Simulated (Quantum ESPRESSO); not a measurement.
# Complex bands of TlCl (caesium chloride type) under compression and tension, part 2 of 4

How does squeezing or stretching TlCl (caesium chloride type) change its quality as a tunnel barrier?

Quantum ESPRESSO 7.5; plane-wave DFT, PBE, GBRV ultrasoft pseudopotentials.

So far: Set-up; Ground state, a = 3.727 Å.

The structure was built from a prototype and need not be the compound's stable phase.

### 3. Complex band structure, a = 3.727 Å

Level of this step: complex band structure by pwcond; plane-wave DFT, PBE, GBRV ultrasoft pseudopotentials (Quantum ESPRESSO).

ikind = 0 solves one period of the crystal for all kz, real and complex, at each energy and k across. ewind and epsproj trim the two-dimensional plane-wave basis; nz1 sets the subslabs.

The input, a0.cbs.in:

```
&inputcond
  outdir = './out'
  prefixl = 'a0.scf'
  band_file = 'a0.cbs'
  ikind = 0
  ewind = 4.0
  epsproj = 1e-05
  nz1 = 7
  energy0 = 7.02
  denergy = -0.27
/
3
  0.00000000 0.00000000 1.00000000
  0.50000000 0.00000000 1.00000000
  0.50000000 0.50000000 1.00000000
31
```

Started as:

```bash
> OMP_NUM_THREADS=1 mpirun -n 2 pwcond.x -in a0.cbs.in > a0.cbs.out
```

Output:

```text
[banner, memory and clock lines left out]
Program PWCOND v.7.5 starts

          URL

     ./out/a0.scf.save/

     IMPORTANT: XC functional enforced from input :
     Exchange-correlation= PBE
                           (   1   4   3   4   0   0   0)
     Any further DFT definition will be discarded
     Please, verify this is what you really want

     Check: negative core charge=   -0.000007

     negative rho (up, down):  6.700E-02 0.000E+00
     Reading collected, re-writing distributed wavefunctions

===== INPUT FILE containing the left lead =====

     GEOMETRY:

     lattice parameter (alat)  =       7.0430  a.u.
     the volume                =     349.3613 (a.u.)^3
     the cross section         =      49.6040 (a.u.)^2
     l of the unit cell        =       1.0000 (alat)
     number of atoms/cell      =            2
     number of atomic types    =            2

     crystal axes: (cart. coord. in units of alat)
               a(1) = (  1.0000  0.0000  0.0000 )
               a(2) = (  0.0000  1.0000  0.0000 )
               a(3) = (  0.0000  0.0000  1.0000 )

   Cartesian axes

     site n.     atom                  positions (alat units)
          1        Tl     tau(  1)=(  0.0000  0.0000  1.0000  )
          2        Cl     tau(  2)=(  0.5000  0.5000  0.5000  )

     nr1s                      =           30
     nr2s                      =           30
     nr3s                      =           30
     nr1sx                     =           30
     nr2sx                     =           30
     nr3sx                     =           30
     nr1                       =           32
     nr2                       =           32
     nr3                       =           32
     nr1x                      =           32
     nr2x                      =           32
     nr3x                      =           32

 _______________________________
  Radii of nonlocal spheres:

     type       ibeta     ang. mom.          radius (alat units)
       Tl         1         0                    0.3340
       Tl         2         0                    0.3340
       Tl         3         1                    0.3340
       Tl         4         1                    0.3340
       Tl         5         2                    0.3340
       Tl         6         2                    0.3340
       Cl         1         0                    0.1854
       Cl         2         0                    0.1854
       Cl         3         1                    0.1854
       Cl         4         1                    0.1854
       Cl         5         2                    0.1854
       Cl         6         2                    0.1854
----- General information -----

----- Complex band structure calculation -----

     nrx                       =           30
     nry                       =           30
     nz1                       =            7

     energy0               =         7.0E+00
     denergy               =        -2.7E-01
     nenergy               =         31
     ecut2d                =         4.0E+01
     ewind                 =         4.0E+00
     epsproj               =         1.0E-05

     number of k_|| points=    3
                       cryst. coord.
        k(    1) = (   0.0000000   0.0000000), wk =   0.3333333
        k(    2) = (   0.5000000   0.0000000), wk =   0.3333333
        k(    3) = (   0.5000000   0.5000000), wk =   0.3333333
----- Information about left lead -----

     nocros                   =           18
     noins                    =           18
     norb                     =           54
     norbf                    =           54
     nrz                      =           30

      iorb      type   ibeta   ang. mom.   m       position (alat)
        1        1       1        0        1   taunew(   1)=(  0.0000  0.0000  0.0000)
        2        1       2        0        1   taunew(   2)=(  0.0000  0.0000  0.0000)
        3        1       3        1        1   taunew(   3)=(  0.0000  0.0000  0.0000)
        4        1       3        1        2   taunew(   4)=(  0.0000  0.0000  0.0000)
        5        1       3        1        3   taunew(   5)=(  0.0000  0.0000  0.0000)
        6        1       4        1        1   taunew(   6)=(  0.0000  0.0000  0.0000)
        7        1       4        1        2   taunew(   7)=(  0.0000  0.0000  0.0000)
        8        1       4        1        3   taunew(   8)=(  0.0000  0.0000  0.0000)
        9        1       5        2        1   taunew(   9)=(  0.0000  0.0000  0.0000)
       10        1       5        2        2   taunew(  10)=(  0.0000  0.0000  0.0000)
       11        1       5        2        3   taunew(  11)=(  0.0000  0.0000  0.0000)
       12        1       5        2        4   taunew(  12)=(  0.0000  0.0000  0.0000)
       13        1       5        2        5   taunew(  13)=(  0.0000  0.0000  0.0000)
       14        1       6        2        1   taunew(  14)=(  0.0000  0.0000  0.0000)
       15        1       6        2        2   taunew(  15)=(  0.0000  0.0000  0.0000)
       16        1       6        2        3   taunew(  16)=(  0.0000  0.0000  0.0000)
       17        1       6        2        4   taunew(  17)=(  0.0000  0.0000  0.0000)
       18        1       6        2        5   taunew(  18)=(  0.0000  0.0000  0.0000)
       19        2       1        0        1   taunew(  19)=(  0.5000  0.5000  0.5000)
       20        2       2        0        1   taunew(  20)=(  0.5000  0.5000  0.5000)
       21        2       3        1        1   taunew(  21)=(  0.5000  0.5000  0.5000)
       22        2       3        1        2   taunew(  22)=(  0.5000  0.5000  0.5000)
       23        2       3        1        3   taunew(  23)=(  0.5000  0.5000  0.5000)
       24        2       4        1        1   taunew(  24)=(  0.5000  0.5000  0.5000)
       25        2       4        1        2   taunew(  25)=(  0.5000  0.5000  0.5000)
       26        2       4        1        3   taunew(  26)=(  0.5000  0.5000  0.5000)
       27        2       5        2        1   taunew(  27)=(  0.5000  0.5000  0.5000)
       28        2       5        2        2   taunew(  28)=(  0.5000  0.5000  0.5000)
       29        2       5        2        3   taunew(  29)=(  0.5000  0.5000  0.5000)
       30        2       5        2        4   taunew(  30)=(  0.5000  0.5000  0.5000)
       31        2       5        2        5   taunew(  31)=(  0.5000  0.5000  0.5000)
       32        2       6        2        1   taunew(  32)=(  0.5000  0.5000  0.5000)
       33        2       6        2        2   taunew(  33)=(  0.5000  0.5000  0.5000)
       34        2       6        2        3   taunew(  34)=(  0.5000  0.5000  0.5000)
       35        2       6        2        4   taunew(  35)=(  0.5000  0.5000  0.5000)
       36        2       6        2        5   taunew(  36)=(  0.5000  0.5000  0.5000)
       37        1       1        0        1   taunew(  37)=(  0.0000  0.0000  1.0000)
       38        1       2        0        1   taunew(  38)=(  0.0000  0.0000  1.0000)
       39        1       3        1        1   taunew(  39)=(  0.0000  0.0000  1.0000)
       40        1       3        1        2   taunew(  40)=(  0.0000  0.0000  1.0000)
       41        1       3        1        3   taunew(  41)=(  0.0000  0.0000  1.0000)
       42        1       4        1        1   taunew(  42)=(  0.0000  0.0000  1.0000)
       43        1       4        1        2   taunew(  43)=(  0.0000  0.0000  1.0000)
       44        1       4        1        3   taunew(  44)=(  0.0000  0.0000  1.0000)
       45        1       5        2        1   taunew(  45)=(  0.0000  0.0000  1.0000)
       46        1       5        2        2   taunew(  46)=(  0.0000  0.0000  1.0000)
       47        1       5        2        3   taunew(  47)=(  0.0000  0.0000  1.0000)
       48        1       5        2        4   taunew(  48)=(  0.0000  0.0000  1.0000)
       49        1       5        2        5   taunew(  49)=(  0.0000  0.0000  1.0000)
       50        1       6        2        1   taunew(  50)=(  0.0000  0.0000  1.0000)
       51        1       6        2        2   taunew(  51)=(  0.0000  0.0000  1.0000)
       52        1       6        2        3   taunew(  52)=(  0.0000  0.0000  1.0000)
       53        1       6        2        4   taunew(  53)=(  0.0000  0.0000  1.0000)
       54        1       6        2        5   taunew(  54)=(  0.0000  0.0000  1.0000)
    k slab    z(k)  z(k+1)     crossing(iorb=1,norb)
    1   0.0000 0.0333 0.0333   111111111111111111000000000000000000000000000000000000
    2   0.0333 0.0667 0.0333   111111111111111111000000000000000000000000000000000000
    3   0.0667 0.1000 0.0333   111111111111111111000000000000000000000000000000000000
    4   0.1000 0.1333 0.0333   111111111111111111000000000000000000000000000000000000
    5   0.1333 0.1667 0.0333   111111111111111111000000000000000000000000000000000000
    6   0.1667 0.2000 0.0333   111111111111111111000000000000000000000000000000000000
    7   0.2000 0.2333 0.0333   111111111111111111000000000000000000000000000000000000
    8   0.2333 0.2667 0.0333   111111111111111111000000000000000000000000000000000000
    9   0.2667 0.3000 0.0333   111111111111111111000000000000000000000000000000000000
   10   0.3000 0.3333 0.0333   111111111111111111111111111111111111000000000000000000
   11   0.3333 0.3667 0.0333   111111111111111111111111111111111111000000000000000000
   12   0.3667 0.4000 0.0333   000000000000000000111111111111111111000000000000000000
   13   0.4000 0.4333 0.0333   000000000000000000111111111111111111000000000000000000
   14   0.4333 0.4667 0.0333   000000000000000000111111111111111111000000000000000000
   15   0.4667 0.5000 0.0333   000000000000000000111111111111111111000000000000000000
   16   0.5000 0.5333 0.0333   000000000000000000111111111111111111000000000000000000
   17   0.5333 0.5667 0.0333   000000000000000000111111111111111111000000000000000000
   18   0.5667 0.6000 0.0333   000000000000000000111111111111111111000000000000000000
   19   0.6000 0.6333 0.0333   000000000000000000111111111111111111000000000000000000
   20   0.6333 0.6667 0.0333   000000000000000000111111111111111111111111111111111111
   21   0.6667 0.7000 0.0333   000000000000000000111111111111111111111111111111111111
   22   0.7000 0.7333 0.0333   000000000000000000000000000000000000111111111111111111
   23   0.7333 0.7667 0.0333   000000000000000000000000000000000000111111111111111111
   24   0.7667 0.8000 0.0333   000000000000000000000000000000000000111111111111111111
   25   0.8000 0.8333 0.0333   000000000000000000000000000000000000111111111111111111
   26   0.8333 0.8667 0.0333   000000000000000000000000000000000000111111111111111111
   27   0.8667 0.9000 0.0333   000000000000000000000000000000000000111111111111111111
   28   0.9000 0.9333 0.0333   000000000000000000000000000000000000111111111111111111
   29   0.9333 0.9667 0.0333   000000000000000000000000000000000000111111111111111111
   30   0.9667 1.0000 0.0333   000000000000000000000000000000000000111111111111111111
 ngper, shell number =          161          25
 ngper, n2d =          161          98
---  E-Ef =    7.0200000  k =    0.0000000   0.0000000
---  ie =          1  ik =          1
 Nchannels of the left tip =            3
 Right moving states:
   k1(2pi/a)   k2(2pi/a)   E-Ef (eV)
  -0.0714967  -0.0000000   7.0200000
  -0.3078117  -0.0000000   7.0200000
  -0.3078117  -0.0000000   7.0200000
 Left moving states:
   k1(2pi/a)   k2(2pi/a)   E-Ef (eV)
   0.0714967  -0.0000000   7.0200000
   0.3078117  -0.0000000   7.0200000
   0.3078117  -0.0000000   7.0200000

---  E-Ef =    6.7500000  k =    0.0000000   0.0000000
---  ie =          2  ik =          1
 Nchannels of the left tip =            3
 Right moving states:
   k1(2pi/a)   k2(2pi/a)   E-Ef (eV)
  -0.0935121  -0.0000000   6.7500000
  -0.3743042  -0.0000000   6.7500000
  -0.3743042  -0.0000000   6.7500000
 Left moving states:
   k1(2pi/a)   k2(2pi/a)   E-Ef (eV)
   0.0935121  -0.0000000   6.7500000
   0.3743042  -0.0000000   6.7500000
   0.3743042  -0.0000000   6.7500000
[... further energies and points left out ...]
---  E-Ef =   -0.8100000  k =    0.5000000   0.5000000
---  ie =         30  ik =          3
 Nchannels of the left tip =            0
 Right moving states:
   k1(2pi/a)   k2(2pi/a)   E-Ef (eV)
 Left moving states:
   k1(2pi/a)   k2(2pi/a)   E-Ef (eV)

---  E-Ef =   -1.0800000  k =    0.5000000   0.5000000
---  ie =         31  ik =          3
 Nchannels of the left tip =            0
 Right moving states:
   k1(2pi/a)   k2(2pi/a)   E-Ef (eV)
 Left moving states:
   k1(2pi/a)   k2(2pi/a)   E-Ef (eV)

Note: The following floating-point exceptions are signalling: IEEE_UNDERFLOW_FLAG IEEE_DENORMAL
Note: The following floating-point exceptions are signalling: IEEE_UNDERFLOW_FLAG IEEE_DENORMAL
```

Wall time 27 s (2 MPI ranks of Intel Xeon 6975P-C (Granite Rapids), shared host); peak memory 0.16 GiB; 53 s of CPU time.

This step gave:

```
peak of the smallest κ at the zone centre : 0.142 Å⁻¹
energy of the peak at the zone centre     : 0.81 eV
peak of the smallest κ at (1/2, 0)        : 0.237 Å⁻¹
```

K across = (0, 0) in the cell's reciprocal vectors; values within 0.0025 1/Å of each other count once, columns are sorted by size at each energy, a dash where no further value was kept. Im kz of the slowest decaying states against energy, zero at the highest filled level of the SCF mesh:

```tsv
energy (eV)	decay 1 (Å⁻¹)	decay 2 (Å⁻¹)	decay 3 (Å⁻¹)
-1.08	0.376	0.686	1.39
-0.81	0.465	0.681	1.40
-0.27	0.566	0.673	1.41
0.00	0.01	0.597	0.669
0.54	0.134	0.637	0.662
0.81	0.142	0.649	0.657
1.35	0.121	0.647	0.662
1.62	0.088	0.642	0.664
1.89	0.635	0.663	1.34
2.43	0.621	0.654	1.31
2.70	0.613	0.646	1.29
3.24	0.595	0.623	1.26
3.51	0.585	0.609	1.24
4.05	0.563	0.573	1.21
4.32	0.55	1.19	1.26
4.59	0.525	0.538	1.17
5.13	0.462	0.509	1.08
5.40	0.423	0.493	1.01
5.94	0.318	0.458	0.877
6.21	0.238	0.439	0.802
6.75	0.396	0.626	1.01
7.02	0.372	0.516	0.991
```

K across = (1/2, 0) in the cell's reciprocal vectors; values within 0.0025 1/Å of each other count once, columns are sorted by size at each energy, a dash where no further value was kept. Table of Im kz of the slowest decaying states by energy, zero at the highest filled level of the SCF mesh:

```tsv
energy (eV)	decay 1 (Å⁻¹)	decay 2 (Å⁻¹)	decay 3 (Å⁻¹)
-1.08	0.156	0.996	1.08
-0.81	0.195	1.06	1.07
-0.54	0.219	1.04	1.05
-0.27	0.234	1.02	1.04
0.00	0.005	0.241	1.01
0.27	0.193	0.242	0.988
0.54	0.237	0.272	0.968
0.81	0.225	0.333	0.948
1.08	0.205	0.384	0.927
1.35	0.174	0.43	0.906
1.62	0.124	0.474	0.885
1.89	0.517	0.863	0.896
2.16	0.561	0.841	0.874
2.43	0.608	0.819	0.851
2.70	0.662	0.797	0.827
2.97	0.727	0.774	0.801
3.24	0.752	0.774	0.815
3.51	0.729	0.745	0.76
3.78	0.686	0.707	0.714
4.05	0.595	0.682	0.685
4.32	0.487	0.647	0.662
4.59	0.359	0.609	0.64
4.86	0.171	0.568	0.617
5.13	0.114	0.522	0.594
5.40	0.17	0.472	0.57
5.67	0.204	0.414	0.546
5.94	0.226	0.344	0.52
6.21	0.239	0.254	0.493
6.48	0.097	0.246	0.465
6.75	0.135	0.247	0.434
7.02	0.188	0.242	0.4
```

K across = (1/2, 1/2) in the cell's reciprocal vectors; values within 0.0025 1/Å of each other count once, columns are sorted by size at each energy, a dash where no further value was kept. Im kz of the slowest decaying states against energy, zero at the highest filled level of the SCF mesh:

```tsv
energy (eV)	decay 1 (Å⁻¹)	decay 2 (Å⁻¹)	decay 3 (Å⁻¹)
-1.08	0.254	0.368	1.59
-0.81	0.266	0.325	0.378
-0.27	0.273	0.381	0.41
0.00	0.27	0.376	0.438
0.54	0.253	0.351	0.477
0.81	0.238	0.331	0.49
1.35	0.195	0.273	0.508
1.62	0.164	0.23	0.514
1.89	0.12	0.169	0.518
2.43	0.52	1.43	1.56
2.70	0.519	1.42	1.55
3.24	0.513	1.39	1.54
3.51	0.508	1.38	1.53
4.05	0.494	1.35	1.51
4.32	0.485	1.33	1.51
4.59	0.475	1.31	1.50
5.13	0.125	0.451	1.28
5.40	0.19	0.437	1.27
5.94	0.264	0.404	1.23
6.21	0.289	0.385	1.21
6.75	0.325	0.34	1.17
7.02	0.313	0.337	1.15
```

### 4. Self-consistent run, a = 3.846 Å

The input, a1.scf.in:

```
&control
  prefix = 'a1.scf'
  outdir = './out'
  pseudo_dir = './pseudo'
  calculation = 'scf'
  tprnfor = .true.
/
&system
  ibrav = 0
  nat = 2
  ntyp = 2
  ecutwfc = 40
  ecutrho = 200
  occupations = 'fixed'
  nbnd = 14
/
&electrons
  conv_thr = 1e-09
  mixing_beta = 0.6
  electron_maxstep = 120
/
ATOMIC_SPECIES
  Tl  204.3800  tl_pbe_v1.2.uspp.F.UPF
  Cl  35.4500  cl_pbe_v1.4.uspp.F.UPF
CELL_PARAMETERS angstrom
  3.84600000000000 0.00000000000000 0.00000000000000
  0.00000000000000 3.84600000000000 0.00000000000000
  0.00000000000000 0.00000000000000 3.84600000000000
ATOMIC_POSITIONS crystal
  Tl  0.000000000000 0.000000000000 0.000000000000
  Cl  0.500000000000 0.500000000000 0.500000000000
K_POINTS automatic
  6 6 6 0 0 0
```

Started as:

```bash
> OMP_NUM_THREADS=1 mpirun -n 2 pw.x -nk 2 -in a1.scf.in > a1.scf.out
```

Output:

```text
[banner, memory and clock lines left out]
Program PWSCF v.7.5 starts
[...]
Message from routine setup:
[...]
number of electrons       =        20.00
     number of Kohn-Sham states=           14
     kinetic-energy cutoff     =      40.0000  Ry
     charge density cutoff     =     200.0000  Ry
[...]
number of k points=    20
[...]
Dense  grid:    18325 G-vectors     FFT dimensions: (  36,  36,  36)
[...]
negative rho (up, down):  6.887E-02 0.000E+00
     Starting wfcs are   13 randomized atomic wfcs +    1 random wfcs
[...]
negative rho (up, down):  6.904E-02 0.000E+00
[...]
estimated scf accuracy    <       0.08717401 Ry
[...]
negative rho (up, down):  6.835E-02 0.000E+00
[...]
estimated scf accuracy    <       0.02156576 Ry
[...]
negative rho (up, down):  6.777E-02 0.000E+00
[...]
estimated scf accuracy    <       0.00056392 Ry
[...]
negative rho (up, down):  6.775E-02 0.000E+00
[...]
estimated scf accuracy    <       0.00002432 Ry
[...]
negative rho (up, down):  6.774E-02 0.000E+00
[...]
estimated scf accuracy    <       0.00000268 Ry
[...]
negative rho (up, down):  6.773E-02 0.000E+00
[...]
estimated scf accuracy    <       0.00000181 Ry
[...]
negative rho (up, down):  6.773E-02 0.000E+00
[...]
estimated scf accuracy    <          7.1E-09 Ry
[...]
negative rho (up, down):  6.773E-02 0.000E+00
[...]
estimated scf accuracy    <          7.0E-09 Ry
[...]
negative rho (up, down):  6.773E-02 0.000E+00
[...]
highest occupied, lowest unoccupied level (ev):     5.2491    7.3556
!    total energy              =    -178.39887095 Ry
     estimated scf accuracy    <          7.2E-11 Ry
[...]
one-electron contribution =     -30.07554019 Ry
     hartree contribution      =      28.37237535 Ry
     xc contribution           =     -71.50925625 Ry
     ewald contribution        =    -105.18644986 Ry
     convergence has been achieved in   9 iterations
     negative rho (up, down):  6.773E-02 0.000E+00
[...]
Total force =     0.000000     Total SCF correction =     0.000000
[...]
```

Elapsed: 3.8 s, on 2 MPI ranks; peak memory 0.18 GiB.

Read from the output:

| Quantity | Value |
| --- | --- |
| free energy | -2427.2403 eV |
| valence top, on the run's zero | 5.249 eV |
| conduction bottom, on the run's zero | 7.356 eV |
| gap by band count | 2.106 eV |

(Continued in part 3 of 4.)

[Logs are printed without paths, hosts, clocks, repeated set-up lines and the standing remarks that a program may print on its own settings, such as how far it seeks lower states.]

[Hosts, paths, dates, database ids (printed as entryN), source tags and the programs' standing remarks are cut or masked in the printed files.]

[Maps of the electrostatic potential energy from the unnamed code leave out the sawtooth potential of an applied field or a dipole correction, so their vacuum need not be flat; planar profiles and work functions include it.]
